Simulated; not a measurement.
**Simulated STM of Ti(0001)-(2x2)-Cl, fcc site**

Aim: Tersoff-Hamann images and vacuum spectra of Ti(0001)-(2x2)-Cl, fcc site.

Calculated with an electronic-structure code; plane-wave DFT, PBEsol, built-in PAW, in the first sound run; inputs show where later runs differ.

Report form: the programs' logs are mostly left out.

**1. Set-up**

The cell holds 17 atoms: 16 Ti and 1 Cl. Cell: a = 5.900 Å, b = 5.900 Å, c = 26.086 Å, α = 90.0°, β = 90.0°, γ = 60.0°. Vacuum lies along c.

**2. Relaxation**

The structure is relaxed first, because levels and dipoles at a surface follow the positions of the outer atoms.

input.yaml reads:

```yaml
crystal:
  lattice:
    - [5.9, 0.0, 0.0]
    - [2.95, 5.1095498823, 0.0]
    - [0.0, 0.0, 26.0855749784]
  atoms:
    - { symbol: Ti, position: [0.33333333, 0.33333333, 0.3258505901] }
    - { symbol: Ti, position: [0.33333333, 0.83333333, 0.3258505901] }
    - { symbol: Ti, position: [0.83333333, 0.33333333, 0.3258505901] }
    - { symbol: Ti, position: [0.83333333, 0.83333333, 0.3258505901] }
    - { symbol: Ti, position: [0.0, 0.0, 0.4156435121] }
    - { symbol: Ti, position: [0.0, 0.5, 0.4156435121] }
    - { symbol: Ti, position: [0.5, 0.0, 0.4156435121] }
    - { symbol: Ti, position: [0.5, 0.5, 0.4156435121] }
    - { symbol: Ti, position: [0.33333333, 0.33333333, 0.5054364342] }
    - { symbol: Ti, position: [0.33333333, 0.83333333, 0.5054364342] }
    - { symbol: Ti, position: [0.83333333, 0.33333333, 0.5054364342] }
    - { symbol: Ti, position: [0.83333333, 0.83333333, 0.5054364342] }
    - { symbol: Ti, position: [0.0, 0.0, 0.5952293562] }
    - { symbol: Ti, position: [0.0, 0.5, 0.5952293562] }
    - { symbol: Ti, position: [0.5, 0.0, 0.5952293562] }
    - { symbol: Ti, position: [0.5, 0.5, 0.5952293562] }
    - { symbol: Cl, position: [0.1666666667, 0.1666666667, 0.6741494099] }
kpoints:
  mp_grid: { grid: [6, 6, 1] }
hamiltonian:
  xc: pbesol
scf:
  occupations: { method: fermi_dirac, width: 0.1 }
  convergence: { dr2_threshold: 1.0e-08 }
efield:
  axis: 3
  dipole_correction: true
  ramp_position: 0.97
  ramp_width: 0.06
relax:
  f_tol: 0.015
  max_steps: 90
  constraints: [{ sites: [0, 1, 2, 3, 4, 5, 6, 7] }]
output:
  write_potential: true
  write_density: true
  volumetric_format: npy
```

Launch:

```console
$ dft run input.yaml --threads 4 --pin off --max-ram 12288MiB --backend cpu --events-out ev --progress --plain --runs-dir out
```

Run time: 2 min. Hardware: 4 threads of Arm Neoverse V1, shared host; peak memory 2.1 GiB; 7.7 min of CPU time.

This run has no spin polarisation although its electron count is odd.

Step by step:

```csv
step,energy less that of the first step (eV),largest force component (eV/Å)
1,0.0000,1.5728
2,-0.4659,1.0249
3,-0.6495,0.3171
4,-0.6853,0.0916
5,-0.6956,0.0116
```

Forces are held to the 6 operations that the run works with; a distortion that breaks them can't arise in this run.

The atoms that moved most (Å):

```csv
atom,dx,dy,dz,length
Cl17,0.000,0.000,-0.539,0.539
Ti16,0.000,0.000,-0.260,0.260
Ti13,-0.069,-0.040,-0.191,0.207
Ti14,0.000,0.079,-0.191,0.207
Ti15,0.069,-0.040,-0.191,0.207
Ti12,0.000,0.000,-0.061,0.061
Ti10,0.000,0.026,0.012,0.029
Ti11,0.023,-0.013,0.012,0.029
```

This step gave:

| Property | Result |
| --- | --- |
| energy at zero smearing | -40638.3225 eV |
| work function, upper face | 4.167 eV |
| work function, lower face | 4.494 eV |
| dipole along the normal | 0.05453 e·Å |
| step between the vacuum levels | -0.3273 eV |

The relaxation took 5 steps and lowered the energy by 0.70 eV; the largest force on the free atoms ends at 0.012 eV/Å.

The work function of the upper face is 4.17 eV.

**3. Images and spectra**

This step: plane-wave DFT, PBEsol, built-in PAW; Tersoff-Hamann images.

In the Tersoff-Hamann model the current follows the density of the states between the Fermi level and the bias, at the tip's place. That density is a faint tail, so the mesh is dense, empty bands are added and converged tightly, and narrow windows give the spectrum.

input.yaml reads:

```yaml
crystal:
  lattice:
    - [5.9, 0.0, 0.0]
    - [2.95, 5.1095498823, 0.0]
    - [0.0, 0.0, 26.0855749784]
  atoms:
    - { symbol: Ti, position: [0.3333333333, 0.3333333333, 0.3258505901] }
    - { symbol: Ti, position: [0.3333333333, 0.8333333333, 0.3258505901] }
    - { symbol: Ti, position: [0.8333333333, 0.3333333333, 0.3258505901] }
    - { symbol: Ti, position: [0.8333333333, 0.8333333333, 0.3258505901] }
    - { symbol: Ti, position: [0.0, 0.0, 0.4156435121] }
    - { symbol: Ti, position: [0.0, 0.5, 0.4156435121] }
    - { symbol: Ti, position: [0.5, 0.0, 0.4156435121] }
    - { symbol: Ti, position: [0.5, 0.5, 0.4156435121] }
    - { symbol: Ti, position: [0.3307719865, 0.3307719865, 0.505896251] }
    - { symbol: Ti, position: [0.3307719865, 0.8384560271, 0.505896251] }
    - { symbol: Ti, position: [0.8384560271, 0.3307719865, 0.505896251] }
    - { symbol: Ti, position: [0.8333333333, 0.8333333333, 0.5030942248] }
    - { symbol: Ti, position: [-0.0077449602, -0.0077449602, 0.5878937705] }
    - { symbol: Ti, position: [-0.0077449602, 0.5154899204, 0.5878937705] }
    - { symbol: Ti, position: [0.5154899204, -0.0077449602, 0.5878937705] }
    - { symbol: Ti, position: [0.5, 0.5, 0.5852616595] }
    - { symbol: Cl, position: [0.1666666667, 0.1666666667, 0.6534707654] }
kpoints:
  mp_grid: { grid: [12, 12, 1] }
hamiltonian:
  xc: pbesol
scf:
  occupations: { method: fermi_dirac, width: 0.05 }
  convergence: { dr2_threshold: 1.0e-09 }
  n_extra_bands: 33
efield:
  axis: 3
  dipole_correction: true
  ramp_position: 0.97
  ramp_width: 0.06
output:
  band_densities:
    - { e_range: [-0.1, 0] }
    - { e_range: [-0.5, 0] }
    - { e_range: [-1.0, 0] }
    - { e_range: [0, 0.1] }
    - { e_range: [0, 0.5] }
    - { e_range: [0, 1.0] }
    - { e_range: [-2.0, -1.8] }
    - { e_range: [-1.8, -1.6] }
    - { e_range: [-1.6, -1.4] }
    - { e_range: [-1.4, -1.2] }
    - { e_range: [-1.2, -1.0] }
    - { e_range: [-1.0, -0.8] }
    - { e_range: [-0.8, -0.6] }
    - { e_range: [-0.6, -0.4] }
    - { e_range: [-0.4, -0.2] }
    - { e_range: [-0.2, 0.0] }
    - { e_range: [0.0, 0.2] }
    - { e_range: [0.2, 0.4] }
    - { e_range: [0.4, 0.6] }
    - { e_range: [0.6, 0.8] }
    - { e_range: [0.8, 1.0] }
    - { e_range: [1.0, 1.2] }
    - { e_range: [1.2, 1.4] }
    - { e_range: [1.4, 1.6] }
    - { e_range: [1.6, 1.8] }
    - { e_range: [1.8, 2.0] }
  band_residual_tolerance: 0.0001
  dos: { projected: true, e_range: [-5, 4] }
  write_potential: true
  write_density: true
  volumetric_format: npy
```

Wall time 3.4 min (4 threads); peak memory 3.7 GiB; 13 min of CPU time.

Numbers from this step:

- energy at zero smearing: -40638.2996 eV
- work function, upper face: 4.170 eV
- work function, lower face: 4.536 eV
- dipole along the normal: 0.06107 e·Å
- decay constant at -0.1 V: 1.128 Å⁻¹
- decay constant at -0.5 V: 1.153 Å⁻¹
- decay constant at -1 V: 1.181 Å⁻¹
- decay constant at +0.1 V: 1.124 Å⁻¹
- decay constant at +0.5 V: 1.106 Å⁻¹
- decay constant at +1 V: 1.081 Å⁻¹
- step between the vacuum levels: -0.3665 eV

Tip height over the top atom over a1 and a2. Constant current at the density 4.277e-06 e/Å^3, sample bias +0.5 V.

Ten even steps from '_' (2.98 Å) to '@' (3.69 Å):
```
##**++==--::::--==++**##%%@@@@@@@@@@@@%%
%%####++====--====++####%%@@@@@@@@@@@@@@
@@%%####**++++++++**####%%@@@@@@@@@@@@@@
@@@@%%%%##**********##%%%%@@@@@@@@@@@@@@
@@@@@@%%%%############%%%%@@@@@@@@@@@@@@
@@@@@@%%%%%%%%######%%%%%%%%@@@@@@@@@@@@
@@@@@@%%%%%%%%%%%%%%%%%%%%%%%%@@@@@@@@@@
%%%%%%%%%%%%%%%%%%%%%%%%%%%%%%%%%%%%%%%%
######%%%%%%%%%%%%%%%%%%%%%%%%%%%%######
****########%%%%%%%%%%%%%%%%%%########**
++++++++****####%%%%%%%%%%%%####****++++
==========++**####%%%%%%%%%%####**++====
::::::::--==++**####%%%%%%%%####**++==--
..........::--++**##%%%%%%%%%%##**++--::
..________..::==++**##%%%%%%%%##**++==::
..__________..--==**##%%%%%%%%%%##**==--
::..________..::==++##%%%%%%%%%%%%##++==
==::..______..::==++####%%@@@@@@%%####++
++==::..____..::==++**##%%@@@@@@@@%%##**
**++==::......::==++**##%%@@@@@@@@@@%%##
```
Columns: a1 from 0 to 0.95; rows upwards: a2 from 0 to 0.95.

Tip height over the top atom over a1 and a2. Constant current at the density 8.552e-06 e/Å^3, sample bias +1 V.

Ten even steps from '_' (3.17 Å) to '@' (3.71 Å):
```
##**++--::....::--++**##%%@@@@@@@@@@@@%%
%%##**++--::::::--++**##%%@@@@@@@@@@@@@@
%%%%##**++--------++**##%%%%@@@@@@@@@@@@
@@%%####**++======++**####%%@@@@@@@@@@@@
@@%%%%##**++++====++++**##%%%%@@@@@@@@@@
@@%%%%####**++++++++++**####%%%%@@@@@@@@
%%%%%%####****++++++++****####%%%%%%@@@@
%%%%######******++++++******######%%%%%%
########**********++++**********########
**********++++++++++++++++++++++********
++++++++++++++++++++++++++++++++++++++++
------------====++++++**++++++====------
::::::::::::--====++++****++++====--::::
............::--==++++******++++==--::..
____________..::--++++********++++--::..
..__________..::--++****######****++--::
::..________..::--++**############**++--
--::..______..::--++**####%%%%%%####**++
++--::..____..::--++**##%%%%%%%%%%%%##**
**++--::..__..::--++**##%%%%@@@@@@%%%%##
```
Columns: a1 from 0 to 0.95; rows upwards: a2 from 0 to 0.95.

Tip height over the top atom over a1 and a2. Constant current at the density 1.063e-06 e/Å^3, sample bias -0.1 V.

Values in Å, 12 rows by 16 columns, each cell a mean:
```
3.57 3.47 3.35 3.21 3.09 3.11 3.22 3.36 3.49 3.58 3.65 3.69 3.72 3.71 3.69 3.65
3.65 3.59 3.51 3.42 3.33 3.30 3.33 3.40 3.51 3.58 3.64 3.69 3.72 3.73 3.72 3.70
3.69 3.65 3.61 3.55 3.49 3.45 3.44 3.47 3.53 3.58 3.63 3.67 3.71 3.72 3.72 3.71
3.68 3.66 3.64 3.61 3.57 3.55 3.53 3.53 3.55 3.58 3.61 3.64 3.67 3.68 3.69 3.69
3.62 3.61 3.61 3.60 3.59 3.58 3.57 3.57 3.57 3.58 3.59 3.60 3.61 3.61 3.62 3.62
3.51 3.51 3.52 3.53 3.55 3.56 3.57 3.58 3.58 3.58 3.57 3.56 3.54 3.53 3.51 3.51
3.31 3.31 3.33 3.36 3.42 3.47 3.52 3.56 3.58 3.57 3.56 3.53 3.47 3.42 3.37 3.33
3.06 3.04 3.06 3.10 3.21 3.33 3.43 3.51 3.56 3.58 3.57 3.53 3.46 3.36 3.25 3.14
2.85 2.80 2.79 2.81 2.94 3.14 3.32 3.45 3.54 3.58 3.59 3.56 3.49 3.39 3.24 3.05
2.94 2.77 2.72 2.72 2.78 2.97 3.20 3.38 3.51 3.58 3.61 3.61 3.57 3.50 3.38 3.20
3.19 2.98 2.81 2.73 2.77 2.94 3.16 3.34 3.50 3.58 3.63 3.65 3.64 3.59 3.51 3.39
3.40 3.25 3.05 2.87 2.82 2.96 3.16 3.34 3.49 3.58 3.64 3.68 3.69 3.66 3.61 3.54
```
Columns: a1 from 0 to 0.95; rows upwards: a2 from 0 to 0.95.

Tip height over the top atom over a1 and a2. Constant current at the density 5.123e-06 e/Å^3, sample bias -1 V.

Values in Å, 12 rows by 16 columns, each cell a mean:
```
3.57 3.48 3.39 3.30 3.23 3.24 3.30 3.39 3.50 3.58 3.65 3.69 3.72 3.72 3.69 3.65
3.65 3.58 3.51 3.42 3.34 3.31 3.34 3.40 3.50 3.57 3.64 3.69 3.72 3.73 3.73 3.70
3.68 3.64 3.59 3.52 3.45 3.41 3.40 3.43 3.50 3.56 3.62 3.67 3.71 3.72 3.73 3.72
3.67 3.65 3.62 3.58 3.53 3.49 3.47 3.47 3.50 3.54 3.58 3.62 3.65 3.68 3.69 3.69
3.61 3.60 3.59 3.57 3.54 3.52 3.51 3.50 3.51 3.52 3.54 3.56 3.59 3.60 3.61 3.62
3.52 3.51 3.51 3.50 3.50 3.50 3.51 3.51 3.51 3.51 3.51 3.51 3.51 3.51 3.51 3.52
3.37 3.37 3.37 3.38 3.40 3.43 3.46 3.49 3.51 3.51 3.49 3.47 3.43 3.40 3.38 3.37
3.26 3.26 3.26 3.26 3.28 3.33 3.40 3.46 3.50 3.52 3.51 3.48 3.42 3.35 3.29 3.26
3.20 3.21 3.22 3.21 3.21 3.25 3.33 3.42 3.50 3.53 3.54 3.52 3.46 3.38 3.29 3.22
3.22 3.21 3.22 3.21 3.21 3.23 3.30 3.39 3.49 3.55 3.58 3.58 3.55 3.48 3.39 3.30
3.31 3.25 3.22 3.21 3.21 3.23 3.30 3.39 3.50 3.57 3.62 3.63 3.62 3.58 3.51 3.42
3.44 3.34 3.26 3.21 3.20 3.23 3.30 3.39 3.50 3.58 3.64 3.67 3.68 3.66 3.61 3.54
```
Columns: a1 from 0 to 0.95; rows upwards: a2 from 0 to 0.95.

Density over a1 and a2. Constant height 3.5 Å over the top atom, sample bias -0.1 V.

Ten even steps from '_' (0.15 × 1e-6 e/Å³) to '@' (1.83 × 1e-6 e/Å³):
```
**++--::::....::::--++**##%%@@@@@@@@%%##
##**++==--::::::--==++**##%%@@@@@@@@@@%%
%%##**++==--------==++**##%%@@@@@@@@@@@@
%%%%##**++==========++**##%%%%@@@@@@@@@@
@@%%####**++++====++++**####%%@@@@@@@@@@
%%%%%%####****++++++****####%%%%%%@@@@@@
%%%%######****************######%%%%%%%%
##########******************############
****************************************
++++++++++++******************++++++++++
------======++++************++++======--
::::::::----====++**********++====----::
........::::--====++********++====--::::
..______....::--==++**********++==--::..
____________..::--==++********++==--::..
..__________..::--==++**######**++==--::
..____________..::==++**########**++==::
::..__________..::--++**####%%####**++--
--::..________..::--++**##%%%%%%%%##**++
++--::....__....::--++**##%%%%@@%%%%##**
```
Columns: a1 from 0 to 0.95; rows upwards: a2 from 0 to 0.95.

The local density of states 4 A over the top atom by energy, zero at the Fermi level; values in e/(Å³ eV):

```csv
energy (eV),mean over the cell,over Cl (atom 17),over Ti (atom 13)
-1.90,5.2e-7,1.5e-6,6.2e-7
-1.70,4.7e-7,1.6e-6,5.7e-7
-1.50,2.2e-7,7.0e-7,2.6e-7
-1.30,2.0e-7,6.4e-7,2.2e-7
-1.10,2.6e-7,9.4e-7,2.9e-7
-0.90,3.5e-7,3.5e-7,3.3e-7
-0.70,7.9e-7,1.6e-6,8.3e-7
-0.50,1.1e-6,2.3e-7,1.2e-6
-0.30,2.6e-6,5.2e-7,2.5e-6
-0.10,2.9e-6,6.0e-7,2.8e-6
-0.05,3.4e-6,7.1e-7,3.2e-6
0.05,3.4e-6,9.0e-7,3.1e-6
0.10,2.6e-6,7.5e-7,2.4e-6
0.30,3.7e-6,1.3e-6,3.4e-6
0.50,2.3e-6,8.9e-7,2.6e-6
0.70,3.0e-6,1.1e-6,3.5e-6
0.90,2.8e-6,2.6e-6,2.9e-6
1.10,3.7e-6,3.5e-6,3.1e-6
1.30,4.4e-6,3.2e-6,4.2e-6
1.50,4.4e-6,9.4e-6,4.7e-6
1.70,7.1e-6,1.9e-5,7.8e-6
```

States from -0.1 to 0 eV. Planar mean of the window's density against height over the top atom:

```csv
height over the top atom (Å),planar mean of the window's density (e/Å³)
1.50,1.1e-4
1.75,6.1e-5
2.00,3.3e-5
2.25,1.9e-5
2.50,1.0e-5
2.75,5.9e-6
3.00,3.3e-6
3.25,1.9e-6
3.50,1.1e-6
3.75,6.0e-7
4.00,3.4e-7
4.25,2.0e-7
4.50,1.1e-7
4.75,6.4e-8
5.00,3.6e-8
5.25,2.1e-8
5.50,1.2e-8
5.75,6.8e-9
6.00,3.8e-9
6.25,2.1e-9
6.50,1.2e-9
6.75,6.0e-10
7.00,2.9e-10
7.25,1.3e-10
```

Projected DOS per atom over height of the atomic layer and energy from the Fermi level. Layers: Ti4 Ti4 Ti4 Ti4 Cl from below.

Ten even steps from '_' (0.01 states/eV) to '@' (3.00 states/eV), each cell a mean:
```
----::::__
##******__
++**@@@@__
##**++**__
@@++==++__
@@==--**__
++::::==__
++++==++__
++==++++__
==------__
::----::__
--==++==__
::----::__
::----::__
........__
......____
__..______
__________
__________
__________
__________
__________
```
Columns: height of the atomic layer (Å) from 8.5 to 17.0 (not evenly spaced); rows upwards: energy from the Fermi level (eV) from -4.97 to 1.68.

Band density in the ca plane at fractional y = 0.331, with atoms of Ti within 0.2 Å of it.

Ten steps, logarithmic in the rise over the least value, from '0' (0.00 Å⁻³) to '9' (0.14 Å⁻³), each cell a mean:
```
67643222343455554333332110000000000000000000
89853212344457874333433210000000000000000000
99853212344468874333433211000000000000000000
89743212344467764333443321000000000000000000
66533223344444443333444321000000000000000000
54433333333332222233444321100000000000000000
44333344333332112233454321100000000000000000
54433333333333222233444321000000000000000000
77633222344445543333443321000000000000000000
89743212344467774333443221000000000000000000
99853212344468874333433210000000000000000000
89753222344457774333432210000000000000000000
66543223333445444333332110000000000000000000
54433333333333233333321122100000000000000000
44333344333333222233321222100000000000000000
55433333333333333333321121100000000000000000
```
Columns run along c (16.0 Å, from fractional 0.31 to 0.93 of the cell), rows up along a (5.9 Å). Atoms in or near the plane, at fractional coordinates: Ti at (0.33, 0.33), Ti at (0.33, 0.83), Ti at (0.51, 0.33), Ti at (0.51, 0.84).

Band density in the ca plane at fractional y = 0.331, with atoms of Ti within 0.2 Å of it.

Ten steps, logarithmic in the rise over the least value, from '0' (0.00 Å⁻³) to '9' (0.43 Å⁻³), each cell a mean:
```
67643223333345553333332110000000000000000000
89853222333457874333332210000000000000000000
99853222334468874333333211000000000000000000
89753223334457764333443321000000000000000000
66543333333344443334444321100000000000000000
54433334333333223334554432100000000000000000
44333344333332222334555432100000000000000000
54433334333333333334554322100000000000000000
67643323333445543333444321100000000000000000
89853222334457764333443321000000000000000000
99853222333468874333333211000000000000000000
89753222333457764333332110000000000000000000
66543233333345543333332111000000000000000000
54433334333333333333322222100000000000000000
44333344333333333333332222100000000000000000
54433333333333333333332121100000000000000000
```
Columns run along c (16.0 Å, from fractional 0.31 to 0.93 of the cell), rows up along a (5.9 Å). Atoms in or near the plane, at fractional coordinates: Ti at (0.33, 0.33), Ti at (0.33, 0.83), Ti at (0.51, 0.33), Ti at (0.51, 0.84).

Band density in the ca plane at fractional y = 0.331, with atoms of Ti within 0.2 Å of it.

Ten steps, logarithmic in the rise over the least value, from '0' (0.00 Å⁻³) to '9' (0.83 Å⁻³), each cell a mean:
```
67654455544456654344432110000000000000000000
99865555544468874444432110000000000000000000
99865555544468985444433210000000000000000000
88755555544467864444443221000000000000000000
66544455444445554444444321000000000000000000
44443445444444444444554321000000000000000000
44433345443333444444554321100000000000000000
54444445444444444444554321000000000000000000
67654455544456654444443321000000000000000000
99865555544468875444433211000000000000000000
99865555544468985444433210000000000000000000
88755555544468874444432110000000000000000000
66544455444445654344432111000000000000000000
44433445444444444444432122100000000000000000
44333345443444444434432222100000000000000000
54443445444444444444432121100000000000000000
```
Columns run along c (16.0 Å, from fractional 0.31 to 0.93 of the cell), rows up along a (5.9 Å). Atoms in or near the plane, at fractional coordinates: Ti at (0.33, 0.33), Ti at (0.33, 0.83), Ti at (0.51, 0.33), Ti at (0.51, 0.84).

By hand: a state at energy E under a flat barrier decays with κ = 0.512 √(barrier in eV) Å⁻¹. For the window at +0.1 V the mean barrier is 4.17 − (+0.05) = 4.12 eV, so κ = 1.04 Å⁻¹ for states at the zone centre; the fit gives 1.12 Å⁻¹. It is larger, as for states with momentum along the surface, which decay faster.

Over the biases and setpoints the corrugation runs from 0.54 to 1.0 Å.

(Continued in part 2 of 2.)

[Logs are printed without paths, hosts, clocks, repeated set-up lines and the standing remarks that a program may print on its own settings, such as how far it seeks lower states.]

[Hosts, paths, dates, database ids (printed as entryN), source tags and the programs' standing remarks are cut or masked in the printed files.]
